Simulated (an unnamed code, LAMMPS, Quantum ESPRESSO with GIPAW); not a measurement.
# NMR parameters of a model of borophosphate glass, P8B4Na6O29

Wanted: shifts and quadrupolar couplings for each kind of site, and the spectra that follow. The system is a borophosphate glass of 47 atoms, P8B4Na6O29. Measured values for like units in real glasses exist for 11B in B[4]; they stand at the end.

Report form: the programs' logs are mostly left out.

## 1. Making the glass

A glass has no crystal structure to start from, so one is made by melting and cooling. A pair potential does this in seconds, where DFT would need days.

4 P2O5, 2 B2O3 and 3 Na2O are placed at random in a cube, melted at 3000 K and cooled at 10 K/ps under a pair potential with partial charges, then annealed from 600 K and put through a short minimisation. The parameters are a working set for making starting structures, not a validated force field for this composition.

File glass.data:

```
glass

47 atoms
4 atom types

0 8.5862 xlo xhi
0 8.5862 ylo yhi
0 8.5862 zlo zhi

Masses

1 30.974 # P
2 10.810 # B
3 22.990 # Na
4 15.999 # O

Atoms # charge

1 1 2.3625 8.5041 5.6295 1.6463
2 1 2.3625 7.9219 8.4375 7.0851
3 1 2.3625 4.5565 0.7256 0.2573
4 1 2.3625 4.7919 5.7409 1.4383
5 1 2.3625 0.0565 1.8475 1.9184
6 1 2.3625 2.9065 2.3906 8.0679
7 1 2.3625 1.7551 0.9139 2.0773
8 1 2.3625 1.8557 3.3725 2.3472
9 2 1.4175 5.8657 7.6710 0.4279
10 2 1.4175 4.5074 2.2941 1.7623
11 2 1.4175 1.9857 4.7544 5.3322
12 2 1.4175 4.0895 5.0750 6.6262
13 3 0.4725 3.5676 4.1850 8.3809
14 3 0.4725 3.7919 1.8605 5.6523
15 3 0.4725 7.1805 3.2288 6.8709
16 3 0.4725 0.1362 7.5505 0.5542
17 3 0.4725 0.5474 3.7901 4.8130
18 3 0.4725 6.1852 6.2618 6.4100
19 4 -0.9450 7.4834 4.8062 0.1569
20 4 -0.9450 1.4947 3.8119 7.0270
21 4 -0.9450 2.5311 6.4021 0.3901
22 4 -0.9450 2.0199 2.0710 6.0388
23 4 -0.9450 1.3583 0.2216 6.3392
24 4 -0.9450 7.8544 8.1386 3.7554
[... 20 lines left out ...]
45 4 -0.9450 5.3647 4.1816 4.8730
46 4 -0.9450 7.6424 4.1496 2.2585
47 4 -0.9450 3.2849 0.0488 7.0061
```

File in.glass:

```
units metal
atom_style charge
boundary p p p
read_data glass.data
pair_style hybrid/overlay coul/dsf 0.25 8.0 buck 7.0 pedone 4.0
pair_coeff * * coul/dsf
pair_coeff 1 1 pedone 0.0 1.0 1.0 20.0 # short-range wall
pair_coeff 1 2 pedone 0.0 1.0 1.0 20.0 # short-range wall
pair_coeff 1 3 pedone 0.0 1.0 1.0 20.0 # short-range wall
pair_coeff 1 4 buck 26655.47 0.182 86.86 # P-O
pair_coeff 1 4 pedone 0.0 1.0 1.0 0.3 # short-range wall
pair_coeff 2 2 buck 484.4 0.35 0.0 # B-B
pair_coeff 2 2 pedone 0.0 1.0 1.0 20.0 # short-range wall
pair_coeff 2 3 pedone 0.0 1.0 1.0 20.0 # short-range wall
pair_coeff 2 4 buck 206941.81 0.124 35.0018 # B-O
pair_coeff 2 4 pedone 0.0 1.0 1.0 0.3 # short-range wall
pair_coeff 3 3 pedone 0.0 1.0 1.0 20.0 # short-range wall
pair_coeff 3 4 buck 120303.8 0.17 0.0 # Na-O
pair_coeff 3 4 pedone 0.0 1.0 1.0 0.3 # short-range wall
pair_coeff 4 4 buck 9022.79 0.265 85.0921 # O-O
pair_coeff 4 4 pedone 0.0 1.0 1.0 30.0 # short-range wall
neigh_modify every 1 delay 0 check yes one 4000
minimize 1e-6 1e-6 300 3000
reset_timestep 0
timestep 0.001
velocity all create 3000 6215 mom yes rot yes
thermo_style custom step temp pe press vol density
thermo 5000
fix 1 all nvt temp 3000 3000 0.1
run 20000
unfix 1
timestep 0.002
thermo 11250
dump 1 all custom 27000 quench.dump id type xs ys zs
dump_modify 1 sort id
fix 2 all nvt temp 3000 300 0.1
run 135000
unfix 2
undump 1
thermo 2500
fix 3 all nvt temp 600 300 0.1
run 15000
unfix 3

minimize 1e-10 1e-8 2000 20000
write_dump all custom final.dump id type xs ys zs modify sort id
```

Launch:

```
> lmp -in in.glass -log none -nocite
```

## 2. Relaxing the model

Shieldings move by ppm for hundredths of an ångström, so the atoms must first be relaxed by DFT. Cell and atoms are free.

This step: DFT, PBE, plane waves, PAW, scalar-relativistic, relaxation; PAW set soft_1 (unnamed code).

File input.yaml:

```yaml
crystal:
  lattice:
    - [8.5862, 0.0, 0.0]
    - [0.0, 8.5862, 0.0]
    - [0.0, 0.0, 8.5862]
  atoms:
    - { symbol: P, position: [0.260159, 0.634541, 0.568552] }
    - { symbol: P, position: [0.43998, 0.410406, 0.780648] }
    - { symbol: P, position: [0.973901, 0.683962, 0.97449] }
    - { symbol: P, position: [0.582323, 0.09637, 0.206594] }
    - { symbol: P, position: [0.123219, 0.062724, 0.261545] }
    - { symbol: P, position: [0.342335, 0.896813, 0.053951] }
    - { symbol: P, position: [0.898594, 0.661704, 0.505224] }
    - { symbol: P, position: [0.894028, 0.193661, 0.77016] }
[... 35 atom lines left out ...]
    - { symbol: O, position: [0.741414, 0.022823, 0.156505] }
    - { symbol: O, position: [0.8666, 0.83823, 0.536817] }
    - { symbol: O, position: [0.066609, 0.955847, 0.684819] }
    - { symbol: O, position: [0.422599, 0.739335, 0.053971] }
  symmetry: { detect: false }
kpoints:
  mp_grid: { grid: [2, 2, 2] }
scf:
  occupations: { method: fermi_dirac, width: 0.05 }
hamiltonian:
  xc: pbe
  pseudopotentials: { kind: paw, paw: { folder: soft_1 } }
output:
  forces: true
  stress: true
relax:
  f_tol: 0.04
  max_steps: 100
  escape_saddle: false
  cell: { stress_tol: 0.4, fix: [] }
```

Launch:

```
> dft run input.yaml --threads 4 --pin off --max-ram 14336MiB --backend cpu --events-out ev --progress --plain --runs-dir out
```

Elapsed: 8.1 min, on 4 threads of Arm Neoverse V1, shared host; peak memory 2.6 GiB; 32 min of CPU time.

Relaxation path (22 of 25):

```csv
step,energy less that of the first step (eV),largest force component (eV/Å),pressure (GPa),volume (Å³)
1,0.0000,3.6268,-2.84,633.00
2,-1.8831,2.4727,-1.08,616.16
3,-2.9197,1.1373,0.78,603.56
4,-3.2142,0.8153,0.67,603.07
6,-3.6274,0.3714,-0.10,602.82
7,-3.7620,0.3409,-0.30,602.53
8,-3.8539,0.3866,-0.33,602.11
9,-3.9079,0.3018,0.29,600.15
10,-3.9430,0.3122,0.03,601.33
11,-3.9666,0.2099,-0.02,601.56
12,-3.9813,0.2276,-0.04,601.90
14,-4.0141,0.0874,0.05,601.30
15,-4.0313,0.1100,-0.03,600.64
16,-4.0410,0.1673,-0.04,602.12
17,-4.0499,0.2664,-0.03,606.60
18,-4.0517,0.1612,0.02,608.12
19,-4.0604,0.2796,0.03,608.56
20,-4.0756,0.0852,0.06,608.38
22,-4.0777,0.0542,-0.01,609.39
23,-4.0800,0.0760,0.04,607.51
24,-4.0802,0.0371,-0.01,609.10
25*,-4.0558,0.0374,-0.10,609.10
```

Relaxation steps marked * repeat the geometry before them on a plane-wave basis chosen anew for their cell, so energy and pressure can jump there. Other such steps can lie between the rows shown. Relaxation steps 21, 23 were tried and not accepted.

```csv
cell as run,before,after,change
a (Å),8.586,8.407,-2.1 %
b (Å),8.586,8.339,-2.9 %
c (Å),8.586,8.699,+1.3 %
α (°),90.00,92.31,+2.6 %
β (°),90.00,88.50,-1.7 %
γ (°),90.00,90.49,+0.5 %
volume (Å³/atom),13.47,12.96,-3.8 %
```

The atoms that moved most (Å, as changes of fractional coordinates times the final cell):

```csv
atom,dx,dy,dz,length
Na16,-0.921,1.366,0.374,1.690
Na17,-0.469,0.689,0.075,0.837
O31,0.571,-0.527,0.010,0.777
O25,0.192,-0.123,-0.625,0.666
Na15,-0.244,-0.020,-0.488,0.546
O41,-0.451,0.123,0.242,0.526
O38,0.256,0.433,-0.126,0.519
O45,0.116,-0.291,0.412,0.518
```

## 3. Field gradients

Quadrupolar couplings follow from the ground-state density, with its shape near the nuclei restored by PAW, so they come from a single point.

This step: DFT, PBE, plane waves, PAW, scalar-relativistic, field gradients; PAW set soft_1, on the relaxed atoms.

File input.yaml:

```yaml
crystal:
  lattice:
    - [8.40608484, -0.03449303, 0.11190758]
    - [-0.03449303, 8.33688154, -0.17138818]
    - [0.11190758, -0.17138818, 8.69656999]
  atoms:
    - { symbol: P, position: [0.302335, 0.62871521, 0.57170929] }
    - { symbol: P, position: [0.46331686, 0.39384351, 0.76358756] }
[... 39 atom lines left out ...]
    - { symbol: O, position: [0.12416793, 0.62776544, 0.50239777] }
    - { symbol: O, position: [0.4132235, 0.62394943, 0.43434042] }
    - { symbol: O, position: [0.70573624, -0.00462984, 0.15242342] }
    - { symbol: O, position: [0.87965659, 0.8043161, 0.58334191] }
    - { symbol: O, position: [0.11894144, 0.95564033, 0.65516584] }
    - { symbol: O, position: [0.41677443, 0.76716765, 0.06762977] }
  symmetry: { detect: false }
kpoints:
  mp_grid: { grid: [2, 2, 2] }
scf:
  occupations: { method: fixed }
hamiltonian:
  xc: pbe
  pseudopotentials: { kind: paw, frozen_core: stored, paw: { folder: soft_1 } }
output:
  forces: true
  stress: true
  efg: { quadrupole_moments_barn: { B: 0.04059, Na: 0.104, O: -0.02558 } }
  write_density: true
  write_potential: true
  elf: true
  volumetric_format: npy
```

Wall time 37 s (4 threads); peak memory 2.5 GiB.

The largest coupling is 9.8 MHz, on O42 (bridging P-O-P).

## 4. Ground state in pw.x

The magnetic response is built on the occupied wave functions of its own program, converged tightly since errors pass straight into the currents. One k-point at (¼, ¼, ¼) stands for the zone, which converges faster than Γ at the same cost.

A patched development version of Quantum ESPRESSO. The PAW files were made with ld1.x from the pslibrary 1.0.0 recipes, with GIPAW reconstruction switched on.

File scf.in:

```
&control
  calculation = 'scf'
  prefix = 'x'
  outdir = './tmp/'
  pseudo_dir = './'
/
&system
  ibrav = 0
  nat = 47
  ntyp = 4
  ecutwfc = 70
  ecutrho = 420
  nbnd = 140
  nosym = .true.
/
&electrons
  conv_thr = 1.0d-09
  mixing_beta = 0.7
  electron_maxstep = 100
/
ATOMIC_SPECIES
  P 30.974 P.pbe-n-kjpaw_psl.1.0.0-gipaw.UPF
  B 10.810 B.pbe-n-kjpaw_psl.1.0.0-gipaw.UPF
  Na 22.990 Na.pbe-spn-kjpaw_psl.1.0.0-gipaw.UPF
  O 15.999 O.pbe-n-kjpaw_psl.1.0.0-gipaw.UPF
CELL_PARAMETERS angstrom
  8.40608484 -0.03449303 0.11190758
  -0.03449303 8.33688154 -0.17138818
  0.11190758 -0.17138818 8.69656999
ATOMIC_POSITIONS crystal
  P 0.30233500 0.62871521 0.57170929
  P 0.46331686 0.39384351 0.76358756
  P 0.96509971 0.67897734 0.96070827
  P 0.57656354 0.11938115 0.21174188
  P 0.08649141 0.06923200 0.27280314
  P 0.33529293 0.92319793 0.05401664
  P 0.92793709 0.63312652 0.51912362
  P 0.89806502 0.17815392 0.79683865
[... 35 atom lines left out ...]
  O 0.70573624 -0.00462984 0.15242342
  O 0.87965659 0.80431610 0.58334191
  O 0.11894144 0.95564033 0.65516584
  O 0.41677443 0.76716765 0.06762977
K_POINTS crystal
  1
  0.25 0.25 0.25 1
```

Launch:

```
> mpirun -np 4 pw.x -in scf.in > scf.out
```

## 5. GIPAW: job nmr

A weak, long-wave magnetic field induces currents, and the field that they make at each nucleus is its shielding.

File nmr.in:

```
&inputgipaw
  job = 'nmr'
  prefix = 'x'
  tmp_dir = './tmp/'
  restart_mode = 'from_scratch'
  verbosity = 'low'
  q_gipaw = 0.01
  spline_ps = .true.
  conv_threshold = 1.0d-12
  use_nmr_macroscopic_shape = .false.
  pawproj(1) = .true.
  pawproj(2) = .true.
  pawproj(3) = .true.
  pawproj(4) = .true.
/
```

Launch:

```
> mpirun -np 4 gipaw.x -in nmr.in > nmr.out
```

This build of gipaw.x prints that it isn't audited and that its numbers are no references by themselves.

The f-sum rule, a check on cutoff and mesh, is missed by at most 0.048 electrons on its diagonal, or 0.001 an atom. Its off-diagonal terms don't vanish on a single k-point.

## 6. Sites, surroundings and shifts

A spectrum shows classes of sites and no single atoms, so each atom is labelled by its neighbours.

Reference lines, from the same functional and files: 31P: δ = (280.8 − σ) / 1.327, zero at 85 % H3PO4, fitted to 6 measured sites in AlPO4, BPO4, CaHPO4·2H2O, GaPO4, Li3PO4 and NH4H2PO4, with a scatter of 0.93 ppm (standard error over the points kept); 11B: δ = (94.1 − σ) / 0.982, zero at BF3·OEt2, fitted to 4 measured sites in BN, Ca(BH4)2, CaB2Si2O8 and Na2Al2B2O7, with a scatter of 0.19 ppm (standard error over the points kept); 23Na: δ = (558.5 − σ) / 1.367, zero at aqueous Na+, fitted to 5 measured sites in Na2S, Na2Si2O5, NaCl, NaF and NaOH, with a scatter of 2.9 ppm (standard error over the points kept); 17O: δ = (263.5 − σ) / 1.182, zero at liquid water, fitted to 7 measured sites in Al2O3, Li2SO4·H2O, MgO, Na2Si2O5 and SiO2, with a scatter of 5.0 ppm (standard error over the points kept). Those crystals were relaxed in atoms and cell by the unnamed code on the PAW set used for this model (soft_1). The σ that goes into the lines is σ_iso plus the shape term of a spherical sample, 7.3 ppm here. NaBH4 (an ordered model of a disordered phase, 8 ppm off the line) was left out of the boron fit. Of the shifts, all of 23Na (fitted from 7.17 to 49.8 ppm) and some of 17O (fitted from -8 to 109 ppm) lie beyond the fitted range, where the error can exceed the scatter.

The shieldings hold no macroscopic shape term. Neighbours count within bond cut-offs, each next neighbour once, also across a shared edge; Qn counts bridges to any network cation, and angles are those at anions between two network cations; modifiers count anions within a fixed reach (Li 2.6, Na and Ca 3.0, Sr 3.2, Ba 3.4, K 3.45 Å to O), and bonds to H stay out of an anion's mean; (×n) marks like atoms. Qn is a tetrahedron with n bridging anions; a number in brackets is a coordination number. C_Q is for 11B, 23Na and 17O.

```csv
atom,surroundings,further,mean bond (Å),bridge angle (°),σ_iso (ppm),span (ppm),δ_iso (ppm),C_Q (MHz),η_Q
P1,Q3,"next 1 B, 2 P",1.563,135,301.0,234.1,-20.7,-,-
P2,Q2,"next 1 B, 1 P",1.577,126,286.4,301.6,-9.8,-,-
P3,Q3,next 3 B,1.551,140,312.9,171.0,-29.7,-,-
P4,Q2,"next 1 B, 1 P",1.569,133,295.2,251.0,-16.4,-,-
P5,Q3,"next 2 B, 1 P",1.558,138,309.3,214.7,-27.0,-,-
P6,Q3,"next 1 B, 2 P",1.564,133,308.4,213.8,-26.4,-,-
P7,Q3,"next 2 B, 1 P",1.565,139,305.8,253.1,-24.4,-,-
P8,Q3,next 3 B,1.557,131,298.4,163.6,-18.8,-,-
B9,B[4],next 4 P,1.472,138,92.3,11.1,-5.6,-0.41,0.41
B10,B[4],"next 1 B, 3 P",1.488,132,88.2,12.5,-1.4,-0.73,0.87
B11,B[4],"next 1 B, 3 P",1.485,134,90.2,18.7,-3.5,-0.87,0.33
B12,B[4],next 4 P,1.480,131,89.8,5.9,-3.1,0.27,0.96
Na13,Na[5],-,2.590,-,566.8,16.7,-11.4,1.81,0.92
Na14,Na[6],-,2.532,-,549.2,4.9,1.5,-0.99,0.96
Na15,Na[4],-,2.381,-,562.1,9.8,-8.0,2.25,0.78
Na16,Na[5],-,2.383,-,549.0,42.7,1.5,-4.17,0.92
Na17,Na[5],-,2.374,-,544.3,29.0,5.0,2.33,0.51
Na18,Na[5],-,2.528,-,555.7,31.0,-3.3,-3.32,0.79
O19,bridging B-O-P,near 1 Na,1.556,119,140.9,-,97.6,-7.35,0.57
O20,bridging B-O-P,near 1 Na,1.537,133,159.7,-,81.7,-8.09,0.47
O21,bridging P-O-P,near 1 Na,1.639,127,114.4,-,120.0,-8.16,0.49
O22,bridging B-O-P,near 1 Na,1.527,130,150.4,-,89.5,-7.55,0.46
O23,bridging P-O-P,near 1 Na,1.645,130,108.4,-,125.0,-8.40,0.60
O24,bridging B-O-P,-,1.517,146,162.2,-,79.5,-8.70,0.13
O25,bridging B-O-P,near 1 Na,1.556,121,134.9,-,102.7,-7.59,0.60
O26,non-bridging P-O,near 2 Na,1.503,-,144.5,-,94.5,-5.57,0.07
O27,non-bridging P-O,near 2 Na,1.491,-,150.6,-,89.4,-5.40,0.37
O28,non-bridging P-O,near 1 Na,1.484,-,137.0,-,100.9,-5.16,0.40
O29,bridging B-O-P,near 1 Na,1.547,122,135.2,-,102.4,-7.26,0.74
O30,bridging B-O-P,-,1.532,149,155.1,-,85.6,-8.70,0.13
O31,bridging B-O-P,near 1 Na,1.513,137,156.6,-,84.3,-8.26,0.41
O32,non-bridging P-O,near 1 Na,1.501,-,154.3,-,86.2,-5.42,0.26
O33,bridging B-O-P,-,1.530,138,157.5,-,83.5,-8.56,0.18
O34,bridging P-O-P,near 1 Na,1.639,134,115.7,-,118.9,-8.66,0.49
O35,bridging B-O-P,-,1.513,143,161.6,-,80.0,-8.82,0.32
O36,non-bridging P-O,near 2 Na,1.497,-,161.4,-,80.2,-5.69,0.20
O37,bridging B-O-P,-,1.515,134,144.4,-,94.6,-8.23,0.32
O38,non-bridging P-O,near 2 Na,1.493,-,150.7,-,89.3,-5.45,0.27
O39,non-bridging P-O,near 2 Na,1.507,-,167.4,-,75.2,-5.66,0.15
O40,bridging B-O-P,-,1.513,140,160.4,-,81.1,-8.36,0.28
O41,non-bridging P-O,near 2 Na,1.494,-,162.9,-,78.9,-5.14,0.22
O42,bridging P-O-P,near 1 Na,1.641,153,139.8,-,98.5,-9.84,0.16
O43,non-bridging P-O,near 2 Na,1.496,-,158.3,-,82.9,-5.37,0.17
O44,bridging B-O-P,-,1.507,138,149.3,-,90.4,-8.34,0.27
O45,bridging B-O-P,near 1 Na,1.534,128,151.4,-,88.7,-7.96,0.69
O46,bridging B-O-B,near 1 Na,1.420,134,187.4,-,58.2,-7.62,0.43
O47,non-bridging P-O,near 2 Na,1.486,-,160.8,-,80.7,-5.39,0.20
```

[end of part 1 of 2]

[Logs are printed without paths, hosts, clocks, repeated set-up lines and the standing remarks that a program may print on its own settings, such as how far it seeks lower states.]

[Hosts, paths, dates, database ids (printed as entryN), source tags and the programs' standing remarks are cut or masked in the printed files.]

[Where a shifted k mesh is named, it is that of the shielding runs; field gradients and relaxations by the unnamed code can have run on the unshifted mesh.]

[This study's Quantum ESPRESSO runs used a patched development version (8.0dev).]
